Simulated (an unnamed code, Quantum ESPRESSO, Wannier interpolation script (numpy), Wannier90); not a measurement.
# 1T FeI2 monolayer in the unnamed code and in Quantum ESPRESSO with Wannier90, part 2 of 2

The same cell of 1T FeI2 monolayer goes through two programs. Which numbers are robust?

unnamed code, and Quantum ESPRESSO with Wannier90; PBE with U = 2.25 eV on Fe, plane waves, spinors with spin–orbit coupling; Wannier interpolation.

So far. Step 7 (Sums over the zone): On the meshes from coarse to fine the spin Hall component z:xy at 300 K reads 0.015, 0.015 and 0.015 (hbar/e) e²/h. The value is small. Step 8 (Self-consistent run, Quantum ESPRESSO): The run ends ferromagnetic, in the typed pattern.

## 10. Overlaps, projections and spin matrices

Overlaps between neighbouring points give spreads and the position operator; the spin matrices serve the spin current.

The input, pw2wan.in:

```
&inputpp
  outdir = './tmp', prefix = 'w', seedname = 'w'
  write_mmn = .true., write_amn = .true., write_spn = .true., spn_formatted = .true.
/
```

Command:

```sh
$ OMP_NUM_THREADS=1 mpirun -n 4 pw2wannier90.x -in pw2wan.in > pw2wannier90.out
```

## 11. Wannier90

Wannier90 first disentangles the subspace, then fixes the gauge.

The input, w.win:

```
num_wann = 28
num_bands = 94
exclude_bands = 1-8
dis_win_max = 16.03
dis_froz_max = 2.34
dis_num_iter = 200
dis_conv_tol = 1e-7
dis_mix_ratio = 0.8
num_iter = 200
conv_tol = 1e-6
conv_window = 4
num_print_cycles = 50
guiding_centres = true
spinors = true
spn_formatted = true
write_u_matrices = true
begin projections
f=0.000000,0.000000,0.500000:s;d
f=0.333333,0.666667,0.600207:s;p
f=0.666667,0.333333,0.399793:s;p
end projections
begin unit_cell_cart
ang
 4.10435017 0.00000000 0.00000000
 -2.05217508 3.55447151 0.00000000
 0.00000000 0.00000000 16.13000000
end unit_cell_cart
begin atoms_frac
Fe 0.00000000 0.00000000 0.50000000
I 0.33333333 0.66666667 0.60020665
I 0.66666667 0.33333333 0.39979335
end atoms_frac
mp_grid = 4 4 1
begin kpoints
 0.0000000000 0.0000000000 0.0000000000
 0.0000000000 0.2500000000 0.0000000000
 0.0000000000 0.5000000000 0.0000000000
 ... (the rest of the uniform mesh)
end kpoints
```

Command:

```sh
$ OMP_NUM_THREADS=1 mpirun -n 4 wannier90.x w > wannier90.out
```

This step gave:

```
gauge-invariant spread : 31.44 Å²
diagonal spread        : 0.009225 Å²
off-diagonal spread    : 5.716 Å²
total spread           : 37.16 Å²
```

Interpolated by postw90 (geninterp) along a path through the zone, the model misses the run's bands near the Fermi energy by 12 meV r.m.s. (54 meV at most).

## 12. Sums over the zone

The same sums are made on Wannier90's model.

A script takes Wannier90's subspace and gauge as they are, with no iterations of its own, and reads the exact spin matrices. Pairs of states closer than 0.02 eV are damped in the spin and orbital sums (the key broadening serves the optics alone). Meshes are rounded to multiples of the Wannier mesh, and the results are averaged over the point group, which imposes its zeros and equalities. The cell holds 16.1 Å along the normal, vacuum included. Logs give S/cm of that cell; tables and results give the sheet's conductance, and components with a current or field along the normal have no meaning. The axis is that of the majority spin, which the programs print as a positive magnetization.

The input, berry.in:

```
seed = w
model = wannier90
reduce_mesh = true
fermi_energy = -0.62046
temperature = 300
threads = 4
moments = 0.000 0.000 3.577  -0.000 0.000 0.107  -0.000 0.000 0.107
meshes = 48 48 1  100 100 1  148 148 1
outer_window = -14.17 16.03
frozen_window = -14.17 2.34
broadening = 0.05
plane = -0.5 -0.5 -0.0  1 0 0  0 1 0
plane_points = 61
```

Command:

```sh
$ python berry.py berry.in
```

It took 5.1 s on 4 threads; peak memory 0.14 GiB; 12 s of CPU time.

The model follows the run's bands within 1.93 eV of the Fermi energy to 12 meV r.m.s. and 54 meV at worst, inside the 50 and 400 meV that were set as limits.

On the meshes from coarse to fine the Hall conductance at 300 K reads 0.000, 0.001 and 0.001 e²/h. The value is small.

On the meshes from coarse to fine the spin Hall component z:xy at 300 K reads 0.014, 0.015 and 0.015 (hbar/e) e²/h. The value is small.

## 13. The two chains compared

Potentials: norm-conserving in the unnamed code, norm-conserving in Quantum ESPRESSO (PseudoDojo in both, but not the same files for I). Cutoffs 980 and 1047.6 eV, self-consistent meshes 6×6×1 and 6×6×1, smearing 0.05 and 0.05 eV. U acts on each program's own orbitals.

| quantity | unnamed code | Quantum ESPRESSO |
| --- | --- | --- |
| Hall conductivity, xy (e²/h) | 0 | 0.001 |
| Nernst conductivity, xy (nA/K) | 0 | 0 |
| spin Hall conductivity ((hbar/e) e²/h) | 0.015 | 0.015 |
| miss along the path near the Fermi energy, r.m.s. (eV) | 0.01133 | 0.0118 |

The runs together. The anomalous Hall conductivity by shift of the Fermi energy, zero at the neutral filling:

| shift of the Fermi energy (eV) | unnamed code (e²/h) | Quantum ESPRESSO (e²/h) |
| --- | --- | --- |
| -1.50 | 1.19 | 0.941 |
| -1.35 | 1.22 | 0.928 |
| -1.20 | 2.55 | 2.03 |
| -1.05 | 2.19 | 1.91 |
| -0.95 | -0.782 | -0.648 |
| -0.80 | -0.59 | -0.659 |
| -0.65 | -0.117 | -0.157 |
| -0.50 | 0 | 0 |
| -0.35 | 0 | 0.001 |
| -0.20 | 0 | 0.001 |
| -0.05 | 0 | 0.001 |
| 0.00 | 0 | 0.001 |
| 0.05 | 0 | 0.001 |
| 0.20 | 0 | 0.001 |
| 0.35 | -0.001 | 0 |
| 0.50 | -0.066 | -0.062 |
| 0.65 | -0.172 | -0.168 |
| 0.80 | -0.131 | -0.131 |
| 0.95 | -0.007 | -0.007 |
| 1.05 | 0 | -0.002 |
| 1.20 | -0.001 | -0.002 |
| 1.35 | -0.03 | -0.031 |
| 1.50 | 0.037 | 0.037 |

## 14. Results

```yaml
hall_conductivity_xy_dft: 0 e²/h
hall_conductivity_xy_quantum_espresso: 0.001 e²/h
spin_hall_conductivity_dft: 0.015 (hbar/e) e²/h
spin_hall_conductivity_quantum_espresso: 0.015 (hbar/e) e²/h
direct_gap_between_filled_and_empty_bands: open
chern_numbers_of_the_planes: 0
```

**Reading.** At the Fermi energy the Hall values are small in both programs, 0 and 0.001. All planes carry Chern number 0, so the filled bands give no quantised Hall current. At the Fermi energy the spin Hall values are small in both programs, 0.015 and 0.015. The zeros of the two scans lie at different places in the gap, so features outside it appear shifted against each other. Both models are summed by one script on like meshes, so this tests the states and the Wannier functions, not the sum. The spin operators differ too: projected for the unnamed code, exact for Quantum ESPRESSO. The self-consistent runs give net moments of 3.99 and 3.99 μB a cell. In the results only the spin Hall component with the spin along the moments is given; where spin–orbit splittings are small, it also hangs on the damping of close pairs (0.02 eV here). Only the intrinsic part is computed; wherever there are carriers, scattering adds side-jump and skew parts of either sign. The typed magnetic state was kept; it was not shown to be the lowest, and a real sample may order otherwise.

[Logs and program files are shortened in this print: banners, set-up blocks, solver, clock and traceback lines can be left out without a mark of their own.]

[Logs are printed without paths, hosts, clocks, repeated set-up lines and the standing remarks that a program may print on its own settings, such as how far it seeks lower states.]

[Hosts, paths, dates, database ids (printed as entryN), source tags and the programs' standing remarks are cut or masked in the printed files.]

[Where a cell is said to come from a database of computed structures, the database is the Materials Project.]

[Lattice constants of own cells that a recipe calls measured were typed without a cited source.]

[This study's Quantum ESPRESSO runs used version 7.5.]
